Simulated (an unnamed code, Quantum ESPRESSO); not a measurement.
**Mode couplings of MnS (Fm-3m) in a second program**

Wanted: phonons, linewidths and couplings of MnS (Fm-3m) from a second program.

Calculated with the unnamed code and Quantum ESPRESSO 7.5; DFT PBE, scalar-relativistic, plane waves, PAW, in the first sound run; inputs show where later runs differ.

**1. Starting point**

The structure is cubic, space group Fm-3m (No. 225). Conventional cell: a = 5.209 Å, b = 5.209 Å, c = 5.209 Å, α = 90.00°, β = 90.00°, γ = 90.00°. Mn has 6 S at 2.60 Å nearest. Nearest to S lie 6 Mn at 2.60 Å. Farther neighbours and most contacts between anions are not listed.

As a file:

```cif
data_structure
_symmetry_space_group_name_H-M 'Fm-3m'
_symmetry_Int_Tables_number 225
_cell_length_a 5.2090
_cell_length_b 5.2090
_cell_length_c 5.2090
_cell_angle_alpha 90.000
_cell_angle_beta 90.000
_cell_angle_gamma 90.000
_cell_volume 141.34
loop_
_atom_site_label
_atom_site_type_symbol
_atom_site_symmetry_multiplicity
_atom_site_Wyckoff_symbol
_atom_site_fract_x
_atom_site_fract_y
_atom_site_fract_z
_atom_site_occupancy
Mn1 Mn 4 a 0.00000 0.00000 0.00000 1
S1 S 4 b 0.50000 0.00000 0.00000 1
```

**2. Relaxing cell and atoms**

The structure is brought to rest under this functional.

The input, input.yaml:

```yaml
crystal:
  lattice:
    - [0.0, 2.6045, 2.6045]
    - [2.6045, 0.0, 2.6045]
    - [2.6045, 2.6045, 0.0]
  atoms:
    - { symbol: Mn, position: [0.0, 0.0, 0.0], spin: 4.6 }
    - { symbol: S, position: [0.5, 0.5, 0.5], spin: 0.15 }
kpoints:
  mp_grid: { grid: [10, 10, 10] }
hamiltonian:
  xc: pbe
scf:
  occupations: { method: gaussian, width: 0.1 }
output:
  forces: true
  stress: true
  eigenvalues: true
  populations: true
magnetization:
  spin_polarized: true
relax:
  adjacent_minimum: "off"
  f_tol: 0.005
  max_steps: 80
  cell: { stress_tol: 0.05 }
```

The run is started by

```bash
$ dft run input.yaml --threads 4 --pin off --max-ram 8192MiB --backend cpu --events-out ev --progress --plain --runs-dir out
```

Numbers of over 12 decimals in the logs are rounded to 6 here.

The program printed:

```text
[the first part of the log is left out]
  E_aug_tail   = -0.000008  (compensation charges beyond the density's cutoff)
  E_ewald      = -1959.669288
  E_smearing   = -0.006987  (= −TS)
  E_closure    = 0.000000  (closes the sum)
  Σ components = -4801.841512   (vs F -4801.841512, Δ=0.00e0)
--- Forces (eV/Å), atoms counted from 1 ---
  atom   1  Mn     0.00000000     0.00000000    -0.00000000
  atom   2  S     -0.00000000     0.00000000     0.00000000
  max |Σ_I F_I| component: 4.27e-31 eV/Å
--- Stress (GPa, compression-positive) ---
        0.019280      -0.000000      -0.000000
       -0.000000       0.019280      -0.000000
       -0.000000      -0.000000       0.019280
  P = ⅓ Tr σ = 0.0193 GPa (0.193 kbar)
--- Band table (eV; the first three rows and the last of 94) ---
  k-point 0 ↑: bands = ["-70.7070", "-39.4577", "-39.4577", "-39.4577", "-3.8395", "7.7443", "7.7443", "7.7443", "7.8495", "7.8495", "9.1776", "9.1776", "9.1776", "13.2348", "19.7373", "19.7373", "19.7373"]
  k-point 1 ↑: bands = ["-70.7070", "-39.4587", "-39.4579", "-39.4579", "-3.7298", "7.4498", "7.4851", "7.4851", "7.8127", "7.8127", "8.7964", "9.5812", "9.5812", "13.8804", "18.9164", "19.6964", "19.6964"]
  k-point 2 ↑: bands = ["-70.7068", "-39.4614", "-39.4583", "-39.4583", "-3.4194", "6.3963", "6.9323", "6.9323", "7.9475", "7.9475", "8.5478", "10.2958", "10.2958", "14.8273", "18.1645", "18.9657", "18.9657"]
  k-point 46 ↓: bands = ["-66.1946", "-35.0406", "-35.0383", "-35.0358", "-1.8730", "5.7825", "6.4412", "6.8117", "11.6824", "12.2725", "12.3418", "12.6419", "12.6553", "16.3897", "18.6289", "19.6366", "19.7947"]
--- Relaxed structure (3 steps of the walk, 3 accepted, 1 SCFs on fresh bases) ---
  F+E_penalty+E_count = -4801.84151203 eV   max|allowed force component| = 3.287e-31 eV/Å   (the final SCF, on the basis selected at the relaxed cell)
  cell:  # Å, volume = 33.4984 Å³
    - [0, 2.558575, 2.558575]
    - [2.558575, 0, 2.558575]
    - [2.558575, 2.558575, 0]
  atoms:
    - { symbol: Mn, position: [0, 0, 0] }
    - { symbol: S, position: [0.5, 0.5, 0.5] }
--- Löwdin populations: 2 sites ---
  site symbol       q [e]    m [muB]
     0     Mn     14.0357     4.3302
     1      S      6.8061     0.2197
  spilling = 0.007533 (of n_electrons = 21.000000)
```

Run time: 8.6 s. Hardware: 4 threads of Arm Neoverse N1, shared host; peak memory 0.35 GiB; 30 s of CPU time.

Relaxation path:

| step | energy less that of the first step (eV) | largest force component (eV/Å) | pressure (GPa) | volume (Å³) |
| --- | --- | --- | --- | --- |
| 1 | 0.0000 | 0.0000 | -2.67 | 35.33 |
| 2 | -0.0128 | 0.0000 | -1.19 | 34.29 |
| 3 | -0.0159 | 0.0000 | 0.02 | 33.50 |
| 4 | -0.0154 | 0.0000 | 0.02 | 33.50 |

The log counts 1 steps on a newly chosen plane-wave basis, not all of them marked here; energy and pressure can jump at such steps.

| conventional cell, symmetrised | before | after | change |
| --- | --- | --- | --- |
| a (Å) | 5.209 | 5.117 | -1.8 % |
| b (Å) | 5.209 | 5.117 | -1.8 % |
| c (Å) | 5.209 | 5.117 | -1.8 % |
| volume (Å³/atom) | 17.67 | 16.75 | -5.2 % |

The relaxed structure:

```
Mn S
1.0
     0.00000    2.55857    2.55857
     2.55857    0.00000    2.55857
     2.55857    2.55857    0.00000
Mn S
1 1
Direct
  0.00000 0.00000 0.00000
  0.50000 0.50000 0.50000
```

Numbers from this step:

| Property | Result |
| --- | --- |
| magnetization | 4.584 μB |
| absolute magnetization | 4.584 μB |
| site moments | 4.087, 0.1422 μB |
| pressure | 0.01928 GPa |
| volume per atom | 16.75 Å³ |
| metallic on mesh | yes |
| gap on the k-mesh | 0 eV |

The largest force is now zero by symmetry and the largest stress component 0.019 GPa.

**3. Second program, ground state**

ph.x needs a tightly converged ground state on the same k mesh; the cell is that of the step before.

This step: DFT PBE, scalar-relativistic, plane waves, GBRV ultrasoft pseudopotentials (Quantum ESPRESSO 7.5).

The input, pw.in:

```
 &control
    calculation='scf',
    prefix='x',
    outdir='./tmp',
    pseudo_dir='./pseudo',
    tprnfor=.true.,
    tstress=.true.,
 /
 &system
    ibrav=0,
    nat=2,
    ntyp=2,
    ecutwfc=52.0,
    ecutrho=416.0,
    occupations='smearing',
    smearing='fd',
    degauss=0.00734986,
    nbnd=20,
    nspin=2,
    starting_magnetization(1)=0.3,
    starting_magnetization(2)=0.027,
 /
 &electrons
    conv_thr=1.0d-11,
    mixing_beta=0.5,
 /
ATOMIC_SPECIES
 Mn     54.9380  Mn.upf
 S      32.0600  S.upf
CELL_PARAMETERS angstrom
     0.000000000    2.558574501    2.558574501
     2.558574501    0.000000000    2.558574501
     2.558574501    2.558574501    0.000000000
ATOMIC_POSITIONS crystal
 Mn     0.000000000   0.000000000   0.000000000
 S      0.500000000   0.500000000   0.500000000
K_POINTS automatic
 8 8 8 0 0 0
```

The run is started by

```bash
$ OMP_NUM_THREADS=1 mpirun -n 4 pw.x -nk 4 -in pw.in > pw.x.log
```

The program printed:

```text
Program PWSCF v.7.5

     This program is part of the open-source Quantum ESPRESSO suite
     for quantum simulation of materials; please cite
         "P. Giannozzi et al., J. Phys.:Condens. Matter 21 395502 (2009);
         "P. Giannozzi et al., J. Phys.:Condens. Matter 29 465901 (2017);
         "P. Giannozzi et al., J. Chem. Phys. 152 154105 (2020);
     in publications or presentations arising from this work. More details at

     Message from routine setup:
     using ibrav=0 with symmetry is DISCOURAGED, use correct ibrav instead

     G-vector sticks info
     --------------------
     sticks:   dense  smooth     PW     G-vecs:    dense   smooth      PW
     Sum        1345     673    211                32455    11575    1989

     Using Slab Decomposition

     bravais-lattice index     =            0
     lattice parameter (alat)  =       6.8377  a.u.
     unit-cell volume          =     226.0585 (a.u.)^3
     number of atoms/cell      =            2
     number of atomic types    =            2
     number of electrons       =        21.00
     number of Kohn-Sham states=           20
     kinetic-energy cutoff     =      52.0000  Ry
     charge density cutoff     =     416.0000  Ry
     scf convergence threshold =      1.0E-11
     mixing beta               =       0.5000
     number of iterations used =            8  plain     mixing
     Exchange-correlation=  SLA  PW   PBX  PBC
                           (   1   4   3   4   0   0   0)

     celldm(1)=   6.837730  celldm(2)=   0.000000  celldm(3)=   0.000000
     celldm(4)=   0.000000  celldm(5)=   0.000000  celldm(6)=   0.000000

     crystal axes: (cart. coord. in units of alat)
               a(1) = (   0.000000   0.707107   0.707107 )
               a(2) = (   0.707107   0.000000   0.707107 )
               a(3) = (   0.707107   0.707107   0.000000 )

     reciprocal axes: (cart. coord. in units 2 pi/alat)
               b(1) = ( -0.707107  0.707107  0.707107 )
               b(2) = (  0.707107 -0.707107  0.707107 )
               b(3) = (  0.707107  0.707107 -0.707107 )

     PseudoPot. # 1 for Mn read from file:
     ./pseudo/Mn.upf
     Pseudo is Ultrasoft + core correction, Zval = 15.0
     Using radial grid of  859 points,  6 beta functions with:
                l(1) =   0
                l(2) =   0
                l(3) =   1
                l(4) =   1
                l(5) =   2
                l(6) =   2
     Q(r) pseudized with  8 coefficients,  rinner =    0.950   0.950   0.950
                                                       0.950   0.950

     PseudoPot. # 2 for S  read from file:
     ./pseudo/S.upf
     Pseudo is Ultrasoft + core correction, Zval =  6.0
     Using radial grid of  907 points,  6 beta functions with:
                l(1) =   0
                l(2) =   0
                l(3) =   1
                l(4) =   1
                l(5) =   2
                l(6) =   2
     Q(r) pseudized with  8 coefficients,  rinner =    1.300   1.300   1.300
                                                       1.300   1.300

     atomic species   valence    mass     pseudopotential
     Mn               15.00    54.93800     Mn( 1.00)
     S                 6.00    32.06000     S ( 1.00)

     Starting magnetic structure
     atomic species   magnetization
     Mn              0.300
     S               0.027

     48 Sym. Ops., with inversion, found

   Cartesian axes

     site n.     atom                  positions (alat units)
         1        Mn     tau(   1) = (   0.0000000   0.0000000   0.0000000  )
         2        S      tau(   2) = (   0.7071068   0.7071068   0.7071068  )

     number of k points=    29  Fermi-Dirac smearing, width (Ry)=  0.0073
                       cart. coord. in units 2pi/alat
        k(    1) = (   0.0000000   0.0000000   0.0000000), wk =   0.0019531
        k(    2) = (   0.0883883   0.0883883  -0.0883883), wk =   0.0156250
        k(    3) = (   0.1767767   0.1767767  -0.1767767), wk =   0.0156250
        k(    4) = (   0.2651650   0.2651650  -0.2651650), wk =   0.0156250
        k(    5) = (  -0.3535534  -0.3535534   0.3535534), wk =   0.0078125
        k(    6) = (   0.1767767   0.0000000   0.0000000), wk =   0.0117188
        k(    7) = (   0.2651650   0.0883883  -0.0883883), wk =   0.0468750
        k(    8) = (   0.3535534   0.1767767  -0.1767767), wk =   0.0468750
        k(    9) = (  -0.2651650  -0.4419417   0.4419417), wk =   0.0468750
        k(   10) = (  -0.1767767  -0.3535534   0.3535534), wk =   0.0468750
        k(   11) = (  -0.0883883  -0.2651650   0.2651650), wk =   0.0468750
        k(   12) = (   0.0000000  -0.1767767   0.1767767), wk =   0.0234375
        k(   13) = (   0.3535534   0.0000000   0.0000000), wk =   0.0117188
        k(   14) = (   0.4419417   0.0883883  -0.0883883), wk =   0.0468750
        k(   15) = (  -0.1767767  -0.5303301   0.5303301), wk =   0.0468750
        k(   16) = (  -0.0883883  -0.4419417   0.4419417), wk =   0.0468750
[...]
k(   22) = (   0.3535534   0.1767767   0.0000000), wk =   0.0468750
        k(   23) = (  -0.2651650  -0.4419417   0.6187184), wk =   0.0937500
        k(   24) = (  -0.1767767  -0.3535534   0.5303301), wk =   0.0468750
        k(   25) = (  -0.1767767  -0.5303301   0.7071068), wk =   0.0468750
        k(   26) = (  -0.0883883  -0.4419417   0.6187184), wk =   0.0937500
        k(   27) = (   0.0000000  -0.3535534   0.5303301), wk =   0.0468750
        k(   28) = (  -0.7071068   0.1767767  -0.0000000), wk =   0.0234375
        k(   29) = (  -0.7071068   0.3535534   0.0000000), wk =   0.0117188

     Dense  grid:    32455 G-vectors     FFT dimensions: (  45,  45,  45)

     Smooth grid:    11575 G-vectors     FFT dimensions: (  32,  32,  32)

     Check: negative core charge=   -0.000026
     Generating pointlists ...
     new r_m :   0.2917 (alat units)  1.9944 (a.u.) for type    1
     new r_m :   0.2917 (alat units)  1.9944 (a.u.) for type    2

     Initial potential from superposition of free atoms

     starting charge      20.4999, renormalised to      21.0000
     Starting wfcs are   17 randomized atomic wfcs +    3 random wfcs

     Self-consistent Calculation

     iteration #  1     ecut=    52.00 Ry     beta= 0.50
     Davidson diagonalization with overlap
     ethr =  1.00E-02,  avg # of iterations =  6.7

     total energy              =    -235.05407482 Ry
     estimated scf accuracy    <       0.70992636 Ry

     total magnetization       =     4.37 Bohr mag/cell
[...]
k = 0.1768 0.0000 0.0000 (  1427 PWs)   bands (ev):

   -70.8334 -39.5730 -39.5721 -39.5721  -3.6568   6.7247   7.5265   7.5265
     7.6116   7.8441   9.2284   9.2284   9.4351  14.5437  18.5667  19.2981
    19.6125  19.6125  23.0831  23.6741

          k = 0.2652 0.0884-0.0884 (  1423 PWs)   bands (ev):

   -70.8332 -39.5758 -39.5728 -39.5726  -3.3025   5.8447   6.8766   7.0407
     7.7611   8.0127   8.7207   9.6440  10.3463  15.5962  17.3512  17.9741
    19.2984  20.3648  22.7395  24.1761

          k = 0.3536 0.1768-0.1768 (  1424 PWs)   bands (ev):

   -70.8329 -39.5793 -39.5733 -39.5733  -2.7739   4.7294   6.1962   6.4703
     7.9910   8.2294   8.6297  10.3492  10.9689  15.3644  16.1831  18.2795
    18.7481  21.7750  23.3737  24.1054

          k =-0.2652-0.4419 0.4419 (  1435 PWs)   bands (ev):

[...]
19.9201  22.9493  23.6686  24.9539

          k =-0.1768-0.3536 0.3536 (  1434 PWs)   bands (ev):

[...]
19.6299  22.3219  23.7295  24.7776

          k =-0.0884-0.2652 0.2652 (  1427 PWs)   bands (ev):

[...]
18.2132  20.8806  23.4984  24.0801

          k = 0.0000-0.1768 0.1768 (  1432 PWs)   bands (ev):

[...]
19.1056  20.0460  22.3041  23.8798

          k = 0.3536 0.0000 0.0000 (  1427 PWs)   bands (ev):

[...]
20.1431  20.1431  23.6504  26.7480

          k = 0.4419 0.0884-0.0884 (  1425 PWs)   bands (ev):

[...]
20.1056  21.6665  24.1389  26.4774

          k =-0.1768-0.5303 0.5303 (  1427 PWs)   bands (ev):

[...]
19.2816  23.1788  24.1379  26.3306

          k =-0.0884-0.4419 0.4419 (  1438 PWs)   bands (ev):

[...]
19.0837  22.4979  23.3781  26.6683

          k = 0.0000-0.3536 0.3536 (  1428 PWs)   bands (ev):

[...]
k = 0.5303-0.0000 0.0000 (  1431 PWs)   bands (ev):

[...]
k =-0.0884-0.6187 0.6187 (  1436 PWs)   bands (ev):

[...]
k = 0.0000-0.5303 0.5303 (  1448 PWs)   bands (ev):

[...]
k =-0.7071 0.0000 0.0000 (  1428 PWs)   bands (ev):

[...]
k = 0.3536 0.1768 0.0000 (  1421 PWs)   bands (ev):

[...]
k =-0.2652-0.4419 0.6187 (  1436 PWs)   bands (ev):

[...]
k =-0.1768-0.3536 0.5303 (  1440 PWs)   bands (ev):

[...]
k =-0.1768-0.5303 0.7071 (  1436 PWs)   bands (ev):

[...]
k =-0.0884-0.4419 0.6187 (  1431 PWs)   bands (ev):

[...]
k = 0.0000-0.3536 0.5303 (  1437 PWs)   bands (ev):

[...]
k =-0.7071 0.1768-0.0000 (  1428 PWs)   bands (ev):

[...]
k =-0.7071 0.3536 0.0000 (  1424 PWs)   bands (ev):

[...]
------ SPIN DOWN ----------

          k = 0.0000 0.0000 0.0000 (  1459 PWs)   bands (ev):

[...]
k = 0.0884 0.0884-0.0884 (  1429 PWs)   bands (ev):

[...]
k = 0.1768 0.1768-0.1768 (  1411 PWs)   bands (ev):

[...]
k = 0.2652 0.2652-0.2652 (  1423 PWs)   bands (ev):

[...]
k =-0.3536-0.3536 0.3536 (  1458 PWs)   bands (ev):

[...]
k = 0.1768 0.0000 0.0000 (  1427 PWs)   bands (ev):

[...]
k = 0.2652 0.0884-0.0884 (  1423 PWs)   bands (ev):

[...]
k = 0.3536 0.1768-0.1768 (  1424 PWs)   bands (ev):

[...]
k =-0.2652-0.4419 0.4419 (  1435 PWs)   bands (ev):

[...]
k =-0.1768-0.3536 0.3536 (  1434 PWs)   bands (ev):

[...]
k =-0.0884-0.2652 0.2652 (  1427 PWs)   bands (ev):

[...]
k = 0.0000-0.1768 0.1768 (  1432 PWs)   bands (ev):

[...]
k = 0.3536 0.0000 0.0000 (  1427 PWs)   bands (ev):

[...]
k = 0.4419 0.0884-0.0884 (  1425 PWs)   bands (ev):

[...]
k =-0.1768-0.5303 0.5303 (  1427 PWs)   bands (ev):

[...]
k =-0.0884-0.4419 0.4419 (  1438 PWs)   bands (ev):

[...]
k = 0.0000-0.3536 0.3536 (  1428 PWs)   bands (ev):

[...]
k = 0.5303-0.0000 0.0000 (  1431 PWs)   bands (ev):

[...]
k =-0.0884-0.6187 0.6187 (  1436 PWs)   bands (ev):

[...]
k = 0.0000-0.5303 0.5303 (  1448 PWs)   bands (ev):

[...]
k =-0.7071 0.0000 0.0000 (  1428 PWs)   bands (ev):

[...]
k = 0.3536 0.1768 0.0000 (  1421 PWs)   bands (ev):

[...]
20.6458  21.2549  24.5178  26.8955

          k =-0.2652-0.4419 0.6187 (  1436 PWs)   bands (ev):

[...]
20.2563  22.5506  25.3102  26.9954

          k =-0.1768-0.3536 0.5303 (  1440 PWs)   bands (ev):

[...]
20.0155  23.2503  25.3446  26.5576

          k =-0.1768-0.5303 0.7071 (  1436 PWs)   bands (ev):

[...]
22.1385  22.6410  25.6030  27.4299

          k =-0.0884-0.4419 0.6187 (  1431 PWs)   bands (ev):

   -66.1424 -34.9966 -34.9934 -34.9903  -1.9630   5.5087   6.3401   7.2075
    11.5699  12.3534  12.4978  12.6834  12.8611  16.0892  18.3028  19.2749
    20.6432  23.6155  25.5530  26.6453

          k = 0.0000-0.3536 0.5303 (  1437 PWs)   bands (ev):

   -66.1424 -34.9961 -34.9940 -34.9895  -2.0003   5.4693   6.2375   7.2637
    12.0874  12.1093  12.4196  12.6424  13.2845  16.7943  17.8759  18.8712
    20.2273  23.0026  24.7862  28.3900

          k =-0.7071 0.1768-0.0000 (  1428 PWs)   bands (ev):

   -66.1423 -34.9977 -34.9923 -34.9913  -1.9572   5.4134   7.0123   7.1507
    10.9291  12.1322  12.5554  12.6417  12.7232  14.8129  18.3253  20.7638
    21.8439  25.1445  25.1765  25.7438

          k =-0.7071 0.3536 0.0000 (  1424 PWs)   bands (ev):

   -66.1423 -34.9950 -34.9950 -34.9913  -1.9050   6.0453   6.0453   6.6933
    12.0630  12.0630  12.3024  12.6420  12.6427  17.0598  18.9839  19.0100
    19.0100  25.1602  25.8141  25.8141

     the Fermi energy is    11.1027 ev

!    total energy              =    -235.38136029 Ry
     estimated scf accuracy    <          3.7E-12 Ry
     smearing contrib. (-TS)   =      -0.00218507 Ry
     internal energy E=F+TS    =    -235.37917523 Ry

     The total energy is F=E-TS. E is the sum of the following terms:
     one-electron contribution =    -128.78580126 Ry
     hartree contribution      =      72.66898810 Ry
     xc contribution           =     -35.22932605 Ry
     ewald contribution        =    -144.03303602 Ry

     total magnetization       =     4.58 Bohr mag/cell
     absolute magnetization    =     4.58 Bohr mag/cell

     convergence has been achieved in  13 iterations

     negative rho (up, down):  0.000E+00 2.039E-04

     Forces acting on atoms (cartesian axes, Ry/au):

     atom    1 type  1   force =     0.00000000    0.00000000   -0.00000000
     atom    2 type  2   force =    -0.00000000   -0.00000000   -0.00000000

     Total force =     0.000000     Total SCF correction =     0.000000

     Computing stress (Cartesian axis) and pressure

     negative rho (up, down):  0.000E+00 2.039E-04
          total   stress  (Ry/bohr**3)                   (kbar)     P=       -0.30
  -0.00000207  -0.00000000  -0.00000000           -0.30       -0.00       -0.00
  -0.00000000  -0.00000207  -0.00000000           -0.00       -0.30       -0.00
  -0.00000000  -0.00000000  -0.00000207           -0.00       -0.00       -0.30

     Writing all to output data dir ./tmp/x.save/ :
     XML data file, charge density, pseudopotentials, collected wavefunctions

   JOB DONE.
```

Hardware: 4 MPI ranks.

Numbers from this step:

```
pressure      : -0.03 GPa
magnetization : 4.58 μB
```

With these potentials, mesh and smearing the cell is at -0.03 GPa.

(Part 1 of 5 ends here.)

[Logs are printed without paths, hosts, clocks, repeated set-up lines and the standing remarks that a program may print on its own settings, such as how far it seeks lower states.]

[Hosts, paths, dates, database ids (printed as entryN), source tags and the programs' standing remarks are cut or masked in the printed files.]
